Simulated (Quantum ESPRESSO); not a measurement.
# Grüneisen parameters and expansion of HfO2 (Fm-3m), part 2 of 8

Aim: how the vibrations of HfO2 shift with volume, and the expansion that follows.

Quantum ESPRESSO 7.5; DFT PBE, scalar-relativistic, plane waves, GBRV ultrasoft pseudopotentials.

So far. Step 2 (Probe on a coarse mesh): The start is under -4.7 GPa at this level and looks like an insulator or semiconductor on this mesh.

### Step 3. Relaxation

The vibrations must be taken about the equilibrium of this functional, not about the starting cell, so the structure is relaxed.

Contents of relax.in:

```
&control
   calculation = 'vc-relax'
   prefix = 'x'
   outdir = './tmp'
   pseudo_dir = './pseudo'
   tprnfor = .true.
   tstress = .true.
   forc_conv_thr = 2.0d-05
   etot_conv_thr = 1.0d-07
   nstep = 40
/
&system
   ibrav = 0
   nat = 3
   ntyp = 2
   ecutwfc = 45.0
   ecutrho = 270.0
   occupations = 'fixed'
   nbnd = 14
/
&electrons
   conv_thr = 1.0d-11
   mixing_beta = 0.7
   electron_maxstep = 100
/
&ions
/
&cell
   press_conv_thr = 0.1
/
ATOMIC_SPECIES
 Hf    178.4900  Hf.upf
 O      15.9990  O.upf
CELL_PARAMETERS angstrom
     0.000000000    2.557500000    2.557500000
     2.557500000    0.000000000    2.557500000
     2.557500000    2.557500000    0.000000000
ATOMIC_POSITIONS crystal
 Hf     0.000000000   0.000000000   0.000000000
 O      0.250000000   0.250000000   0.250000000
 O      0.750000000   0.750000000   0.750000000
K_POINTS automatic
 8 8 8 0 0 0
```

The run is started by

```console
$ OMP_NUM_THREADS=1 mpirun -n 4 pw.x -nk 4 -in relax.in > relax.out
```

What it wrote:

```text
[banner, memory and clock lines left out]
Program PWSCF v.7.5

     Message from routine setup:
     using ibrav=0 with symmetry is DISCOURAGED, use correct ibrav instead

     G-vector sticks info

     bravais-lattice index     =            0
     lattice parameter (alat)  =       6.8349  a.u.
     unit-cell volume          =     225.7738 (a.u.)^3
     number of atoms/cell      =            3
     number of atomic types    =            2
     number of electrons       =        24.00
     number of Kohn-Sham states=           14
     kinetic-energy cutoff     =      45.0000  Ry
     charge density cutoff     =     270.0000  Ry
     scf convergence threshold =      1.0E-11
     mixing beta               =       0.7000
     number of iterations used =            8  plain     mixing
     energy convergence thresh.=      1.0E-07
     force convergence thresh. =      2.0E-05
     press convergence thresh. =      1.0E-01
     Exchange-correlation= SLA  PW   PBE  PBE
                           (   1   4   3   4   0   0   0)
     nstep                     =           40

     celldm(1)=   6.834858  celldm(2)=   0.000000  celldm(3)=   0.000000
     celldm(4)=   0.000000  celldm(5)=   0.000000  celldm(6)=   0.000000

     crystal axes: (cart. coord. in units of alat)
               a(1) = (   0.000000   0.707107   0.707107 )
               a(2) = (   0.707107   0.000000   0.707107 )
               a(3) = (   0.707107   0.707107   0.000000 )

     reciprocal axes: (cart. coord. in units 2 pi/alat)
               b(1) = ( -0.707107  0.707107  0.707107 )
               b(2) = (  0.707107 -0.707107  0.707107 )
               b(3) = (  0.707107  0.707107 -0.707107 )

     PseudoPot. # 1 for Hf read from file:
     ./pseudo/Hf.upf
     Pseudo is Ultrasoft + core correction, Zval = 12.0
     Using radial grid of  921 points,  8 beta functions with:
                l(1) =   0
                l(2) =   0
                l(3) =   0
                l(4) =   1
                l(5) =   1
                l(6) =   2
                l(7) =   2
                l(8) =   3
     Q(r) pseudized with  6 coefficients,  rinner =    1.200   1.200   1.200
                                                       1.200   1.200   1.200
                                                       1.200

     PseudoPot. # 2 for O  read from file:
     ./pseudo/O.upf
     Pseudo is Ultrasoft + core correction, Zval =  6.0
     Using radial grid of  737 points,  5 beta functions with:
                l(1) =   0
                l(2) =   0
                l(3) =   1
                l(4) =   1
                l(5) =   2
     Q(r) pseudized with  8 coefficients,  rinner =    0.900   0.900   0.900
                                                       0.900   0.900

     atomic species   valence    mass     pseudopotential
     Hf               12.00   178.49000     Hf( 1.00)
     O                 6.00    15.99900     O ( 1.00)

     48 Sym. Ops., with inversion, found

   Cartesian axes

     site n.     atom                  positions (alat units)
         1        Hf     tau(   1) = (   0.0000000   0.0000000   0.0000000  )
         2        O      tau(   2) = (   0.3535534   0.3535534   0.3535534  )
         3        O      tau(   3) = (   1.0606602   1.0606602   1.0606602  )

     number of k points=    29
                       cart. coord. in units 2pi/alat
        k(    1) = (   0.0000000   0.0000000   0.0000000), wk =   0.0039062
        k(    2) = (   0.0883883   0.0883883  -0.0883883), wk =   0.0312500
        k(    3) = (   0.1767767   0.1767767  -0.1767767), wk =   0.0312500
        k(    4) = (   0.2651650   0.2651650  -0.2651650), wk =   0.0312500
        k(    5) = (  -0.3535534  -0.3535534   0.3535534), wk =   0.0156250
        k(    6) = (   0.1767767   0.0000000   0.0000000), wk =   0.0234375
        k(    7) = (   0.2651650   0.0883883  -0.0883883), wk =   0.0937500
        k(    8) = (   0.3535534   0.1767767  -0.1767767), wk =   0.0937500
        k(    9) = (  -0.2651650  -0.4419417   0.4419417), wk =   0.0937500
        k(   10) = (  -0.1767767  -0.3535534   0.3535534), wk =   0.0937500
        k(   11) = (  -0.0883883  -0.2651650   0.2651650), wk =   0.0937500
        k(   12) = (   0.0000000  -0.1767767   0.1767767), wk =   0.0468750
        k(   13) = (   0.3535534   0.0000000   0.0000000), wk =   0.0234375
        k(   14) = (   0.4419417   0.0883883  -0.0883883), wk =   0.0937500
        k(   15) = (  -0.1767767  -0.5303301   0.5303301), wk =   0.0937500
        k(   16) = (  -0.0883883  -0.4419417   0.4419417), wk =   0.0937500
[...]
Dense  grid:    16865 G-vectors     FFT dimensions: (  36,  36,  36)

     Smooth grid:     9257 G-vectors     FFT dimensions: (  30,  30,  30)

     Initial potential from superposition of free atoms

     starting charge      22.0000, renormalised to      24.0000

     negative rho (up, down):  1.185E-01 0.000E+00
     Starting wfcs are   21 randomized atomic wfcs

     per-process dynamical memory:    35.3 Mb

     Self-consistent Calculation

     iteration #  1     ecut=    45.00 Ry     beta= 0.70
     Davidson diagonalization with overlap
     ethr =  1.00E-02,  avg # of iterations =  2.0

     negative rho (up, down):  1.119E-01 0.000E+00

     total energy              =    -223.69609263 Ry
     estimated scf accuracy    <       1.10106124 Ry

     iteration #  2     ecut=    45.00 Ry     beta= 0.70
     Davidson diagonalization with overlap
     ethr =  4.59E-03,  avg # of iterations =  3.3

     negative rho (up, down):  1.141E-01 0.000E+00

     total energy              =    -223.86648563 Ry
     estimated scf accuracy    <       0.61314783 Ry

     iteration #  3     ecut=    45.00 Ry     beta= 0.70
     Davidson diagonalization with overlap
     ethr =  2.55E-03,  avg # of iterations =  2.3

     negative rho (up, down):  1.160E-01 0.000E+00

     total energy              =    -224.02667616 Ry
     estimated scf accuracy    <       0.01788087 Ry

     iteration #  4     ecut=    45.00 Ry     beta= 0.70
     Davidson diagonalization with overlap
     ethr =  7.45E-05,  avg # of iterations =  4.0

     negative rho (up, down):  1.172E-01 0.000E+00

     total energy              =    -224.02804944 Ry
     estimated scf accuracy    <       0.00500864 Ry

     iteration #  5     ecut=    45.00 Ry     beta= 0.70
     Davidson diagonalization with overlap
     ethr =  2.09E-05,  avg # of iterations =  3.7

     negative rho (up, down):  1.173E-01 0.000E+00

     total energy              =    -224.02968769 Ry
     estimated scf accuracy    <       0.00107649 Ry

[...]
1        Hf     tau(   1) = (  -0.0000000  -0.0000000  -0.0000000  )
         2        O      tau(   2) = (   0.3512793   0.3512793   0.3512793  )
         3        O      tau(   3) = (   1.0538379   1.0538379   1.0538379  )

     number of k points=    29
                       cart. coord. in units 2pi/alat
[...]
k(   22) = (   0.3558422   0.1779211   0.0000000), wk =   0.0937500
        k(   23) = (  -0.2668817  -0.4448028   0.6227239), wk =   0.1875000
        k(   24) = (  -0.1779211  -0.3558422   0.5337633), wk =   0.0937500
        k(   25) = (  -0.1779211  -0.5337633   0.7116844), wk =   0.0937500
        k(   26) = (  -0.0889606  -0.4448028   0.6227239), wk =   0.1875000
        k(   27) = (   0.0000000  -0.3558422   0.5337633), wk =   0.0937500
        k(   28) = (  -0.7116844   0.1779211  -0.0000000), wk =   0.0468750
        k(   29) = (  -0.7116844   0.3558422   0.0000000), wk =   0.0234375

     Dense  grid:    16529 G-vectors     FFT dimensions: (  36,  36,  36)

     Smooth grid:     9185 G-vectors     FFT dimensions: (  30,  30,  30)

     Initial potential from superposition of free atoms

     starting charge      22.0000, renormalised to      24.0000

[...]
Starting wfcs are   21 randomized atomic wfcs

     per-process dynamical memory:    57.5 Mb

     Self-consistent Calculation

[...]
total energy              =    -224.03040787 Ry
[...]
iteration # 13     ecut=    45.00 Ry     beta= 0.70
     Davidson diagonalization with overlap
     ethr =  6.79E-11,  avg # of iterations =  2.0

[...]
total energy              =    -224.03040787 Ry
     estimated scf accuracy    <          3.0E-09 Ry

     iteration # 14     ecut=    45.00 Ry     beta= 0.70
     Davidson diagonalization with overlap
     ethr =  1.26E-11,  avg # of iterations =  2.7

[...]
total energy              =    -224.03040788 Ry
     estimated scf accuracy    <          7.3E-11 Ry

     iteration # 15     ecut=    45.00 Ry     beta= 0.70
     Davidson diagonalization with overlap
     ethr =  3.02E-13,  avg # of iterations =  4.1

     negative rho (up, down):  1.173E-01 0.000E+00

     total energy              =    -224.03040788 Ry
     estimated scf accuracy    <          1.8E-10 Ry

     iteration # 16     ecut=    45.00 Ry     beta= 0.70
     Davidson diagonalization with overlap
     ethr =  3.02E-13,  avg # of iterations =  1.0

     negative rho (up, down):  1.173E-01 0.000E+00

     total energy              =    -224.03040788 Ry
     estimated scf accuracy    <          1.3E-10 Ry

     iteration # 17     ecut=    45.00 Ry     beta= 0.70
     Davidson diagonalization with overlap
     ethr =  3.02E-13,  avg # of iterations =  3.0

     negative rho (up, down):  1.173E-01 0.000E+00

     total energy              =    -224.03040788 Ry
     estimated scf accuracy    <          7.9E-12 Ry

     iteration # 18     ecut=    45.00 Ry     beta= 0.70
     Davidson diagonalization with overlap
     ethr =  1.00E-13,  avg # of iterations =  1.0

     negative rho (up, down):  1.173E-01 0.000E+00

     total energy              =    -224.03040788 Ry
     estimated scf accuracy    <          7.4E-12 Ry

     iteration # 19     ecut=    45.00 Ry     beta= 0.70
     Davidson diagonalization with overlap
     ethr =  1.00E-13,  avg # of iterations =  1.0

     negative rho (up, down):  1.173E-01 0.000E+00

     total energy              =    -224.03040788 Ry
     estimated scf accuracy    <          2.7E-12 Ry

     iteration # 20     ecut=    45.00 Ry     beta= 0.70
     Davidson diagonalization with overlap
     ethr =  1.00E-13,  avg # of iterations =  1.0

     negative rho (up, down):  1.173E-01 0.000E+00

     End of self-consistent calculation

          k = 0.0000 0.0000 0.0000 (  1139 PWs)   bands (ev):

[...]
k = 0.0890 0.0890-0.0890 (  1137 PWs)   bands (ev):

[...]
k = 0.1779 0.1779-0.1779 (  1122 PWs)   bands (ev):

[...]
k = 0.2669 0.2669-0.2669 (  1131 PWs)   bands (ev):

[...]
k = 0.1779 0.0000-0.0000 (  1151 PWs)   bands (ev):

[...]
k = 0.2669 0.0890-0.0890 (  1126 PWs)   bands (ev):

[...]
k = 0.3558 0.1779-0.1779 (  1119 PWs)   bands (ev):

[...]
k = 0.3558 0.0000-0.0000 (  1118 PWs)   bands (ev):

[...]
k = 0.4448 0.0890-0.0890 (  1122 PWs)   bands (ev):

[...]
k =-0.0890-0.4448 0.4448 (  1135 PWs)   bands (ev):

[...]
k =-0.0000-0.3558 0.3558 (  1125 PWs)   bands (ev):

[...]
k = 0.5338 0.0000 0.0000 (  1126 PWs)   bands (ev):

[...]
k =-0.0890-0.6227 0.6227 (  1131 PWs)   bands (ev):

[...]
k = 0.0000-0.5338 0.5338 (  1136 PWs)   bands (ev):

[...]
k =-0.7117-0.0000 0.0000 (  1138 PWs)   bands (ev):

[...]
k = 0.3558 0.1779 0.0000 (  1117 PWs)   bands (ev):

   -48.7644 -17.5363 -17.3646 -17.3167  -5.1980  -4.0627   7.5580   8.0086
[...]
k =-0.2669-0.4448 0.6227 (  1133 PWs)   bands (ev):

   -48.7606 -17.6083 -17.4191 -17.3365  -4.8191  -4.2179   7.5543   8.0686
[...]
k =-0.1779-0.3558 0.5338 (  1128 PWs)   bands (ev):

   -48.7590 -17.6365 -17.4407 -17.3462  -4.7355  -4.1922   7.5504   7.8935
[...]
k =-0.1779-0.5338 0.7117 (  1129 PWs)   bands (ev):

   -48.7590 -17.6356 -17.4187 -17.3684  -4.5355  -4.3916   6.8707   8.1017
     8.6964  10.6914  11.2195  11.3446  16.7594  17.4877

          k =-0.0890-0.4448 0.6227 (  1125 PWs)   bands (ev):

   -48.7574 -17.6152 -17.4933 -17.3757  -4.4883  -4.3139   6.8712   7.8492
     9.2146  10.1524  11.0649  11.8391  16.9237  17.5868

          k = 0.0000-0.3558 0.5338 (  1126 PWs)   bands (ev):

   -48.7581 -17.5746 -17.5257 -17.3602  -4.5304  -4.3229   7.3162   7.6293
     9.3850   9.6744  11.1607  11.6038  16.9180  17.5721

          k =-0.7117 0.1779-0.0000 (  1134 PWs)   bands (ev):

   -48.7568 -17.6726 -17.4409 -17.3923  -4.5179  -4.2334   6.2650   8.3336
     9.1488  10.5118  10.8928  12.2425  16.5802  17.7873

          k =-0.7117 0.3558 0.0000 (  1124 PWs)   bands (ev):

   -48.7567 -17.5583 -17.5583 -17.3933  -4.3729  -4.3729   7.0812   7.3204
     9.7994   9.7994  10.9677  12.1347  17.1748  17.5151

     highest occupied, lowest unoccupied level (ev):    12.3409   16.1616

!    total energy              =    -224.03040788 Ry
     estimated scf accuracy    <          7.8E-15 Ry

     The total energy is the sum of the following terms:
     one-electron contribution =     -25.90311655 Ry
     hartree contribution      =      27.76662975 Ry
     xc contribution           =     -90.55668919 Ry
     ewald contribution        =    -135.33723189 Ry

     convergence has been achieved in  20 iterations

     negative rho (up, down):  1.173E-01 0.000E+00

     Forces acting on atoms (cartesian axes, Ry/au):

     atom    1 type  1   force =     0.00000000    0.00000000    0.00000000
     atom    2 type  2   force =     0.00000000    0.00000000   -0.00000000
     atom    3 type  2   force =    -0.00000000   -0.00000000    0.00000000

     Total force =     0.000000     Total SCF correction =     0.000000

     Computing stress (Cartesian axis) and pressure

     negative rho (up, down):  1.173E-01 0.000E+00
          total   stress  (Ry/bohr**3)                   (kbar)     P=        0.30
   0.00000203  -0.00000000   0.00000000            0.30       -0.00        0.00
   0.00000000   0.00000203  -0.00000000            0.00        0.30       -0.00
  -0.00000000  -0.00000000   0.00000203           -0.00       -0.00        0.30

     XML data file, charge density, pseudopotentials, collected wavefunctions
```

Run time: 26 s. Hardware: 4 MPI ranks of Arm Neoverse V1, shared host; 1.7 min of CPU time.

Step by step:

```
step  energy less that of the first step (eV)  largest force (eV/Å)  volume (Å³)
   1                                   0.0000                0.0000        33.46
   2                                  -0.0090                0.0000        32.67
   3                                  -0.0095                0.0000        32.82
   4                                  -0.0095                0.0000        32.81
   5                                  -0.0080                0.0000        32.81
```

```
conventional cell, symmetrised  before  after  change
                         a (Å)   5.115  5.082  -0.6 %
                         b (Å)   5.115  5.082  -0.6 %
                         c (Å)   5.115  5.082  -0.6 %
              volume (Å³/atom)   11.15  10.94  -1.9 %
```

Final coordinates:

```cif
data_structure
_symmetry_space_group_name_H-M 'P 1'
_symmetry_Int_Tables_number 1
_cell_length_a 3.5936
_cell_length_b 3.5936
_cell_length_c 3.5936
_cell_angle_alpha 60.000
_cell_angle_beta 60.000
_cell_angle_gamma 60.000
_cell_volume 32.81
loop_
_atom_site_label
_atom_site_type_symbol
_atom_site_fract_x
_atom_site_fract_y
_atom_site_fract_z
_atom_site_occupancy
Hf1 Hf 0.00000 0.00000 0.00000 1
O2 O 0.25000 0.25000 0.25000 1
O3 O 0.75000 0.75000 0.75000 1
```

This step gave:

| Item | Value |
| --- | --- |
| volume per atom | 10.94 Å³ |
| pressure | 0.03 GPa |
| gap on the k-mesh | 3.821 eV |

After the last step pw.x solved the final cell once more on a basis chosen for it, which moves the energy without moving the atoms.

[end of part 2 of 8]

[Logs are printed without paths, hosts, clocks, repeated set-up lines and the standing remarks that a program may print on its own settings, such as how far it seeks lower states.]

[Hosts, paths, dates, database ids (printed as entryN), source tags and the programs' standing remarks are cut or masked in the printed files.]

[A step with changed settings may run another functional than the one named; its input shows which.]

[Of the runs on displaced cells, only some may be shown.]
